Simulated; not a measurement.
Entries from a set of simulations; values are calculated unless marked as measured.

Tc of VZnNi in the AlB2 type from its phonons. Symmetry: P-6m2, No. 187, hexagonal system. Conventional cell: a = 4.162 Å, b = 4.162 Å, c = 2.503 Å, α = 90.00°, β = 90.00°, γ = 120.00°. Nearest to V lie 2 V at 2.50 Å and 6 Zn at 2.71 Å and 6 Ni at 2.71 Å. Zn has 3 Ni at 2.40 Å and 2 Zn at 2.50 Å and 6 V at 2.71 Å nearest. Ni has 3 Zn at 2.40 Å and 2 Ni at 2.50 Å and 6 V at 2.71 Å nearest. Farther neighbours are not listed. The calculation used DFT PBE, scalar-relativistic, plane waves, PAW; PAW set soft_1, with cutoff 420 eV, 6×6×9 k-mesh, Methfessel-Paxton occupations, smearing width 0.2 eV, 12×12×12 scattering mesh, 3×3×3 q-mesh, PAW set soft 1 in one of its runs. The meshes are q 3×3×3, k 6×6×9, scattering 12×12×12 and the coupling constant λ is 0.927. The log mean phonon energy ħω_log is 8.56 meV. The Allen–Dynes Tc at μ* = 0.1 is 6.54 K, the Allen–Dynes Tc at μ* = 0.13 is 5.47 K and the anisotropic Eliashberg Tc at μ* = 0.1 is 5.22 K. The anisotropic Eliashberg Tc at μ* = 0.13 is 4.31 K. It took 7 runs, 21 min in all on 4 threads of Arm Neoverse V1, shared host (the runs of this entry). In the last run (PBE, q 3×3×3, k 6×6×9, scattering 12×12×12), with λ = 0.93 and ħω_log = 8.56 meV, Tc at μ* = 0.13 is 5.2 K by McMillan's formula, 5.5 K by Allen and Dynes's and 4.3 K by the anisotropic Eliashberg equations. Raising μ* from 0.10 to 0.16 lowers the Allen–Dynes value from 6.5 to 4.5 K. The structure was built from a prototype and need not be the compound's stable phase. This run has no spin polarisation, although Ni and V can carry a moment. The resistivity is not converged: the component that moves most changes by 29 % between the two finest meshes at 300 K. The structure is a hand-built model. By the run's own test λ is not converged in the fine mesh: it moves by 55 % between the two finest. The run's transport test calls it not converged in the mesh; ρ(300 K) moves by 29 % in the component that moves most. These meshes are coarse. The compound is a prototype filled by a generator; whether it can be made, and whether it orders so, was not tested. μ* is a typed number, phonons are harmonic, and spin fluctuations are left out; at μ* = 0.13 McMillan's formula turns 1 % in λ into about 1.9 % in Tc.

```xyz
3
Lattice="4.1616 0.0000 0.0000 -2.0808 3.6040 0.0000 0.0000 0.0000 2.5027" Properties=species:S:1:pos:R:3 pbc="T T T"
V     0.0000    0.0000    0.0000
Zn    0.0000    2.4027    1.2514
Ni    2.0808    1.2013    1.2514
```

[Logs are printed without paths, hosts, clocks, repeated set-up lines and the standing remarks that a program may print on its own settings, such as how far it seeks lower states.]

[Hosts, paths, dates, database ids (printed as entryN), source tags and the programs' standing remarks are cut or masked in the printed files.]
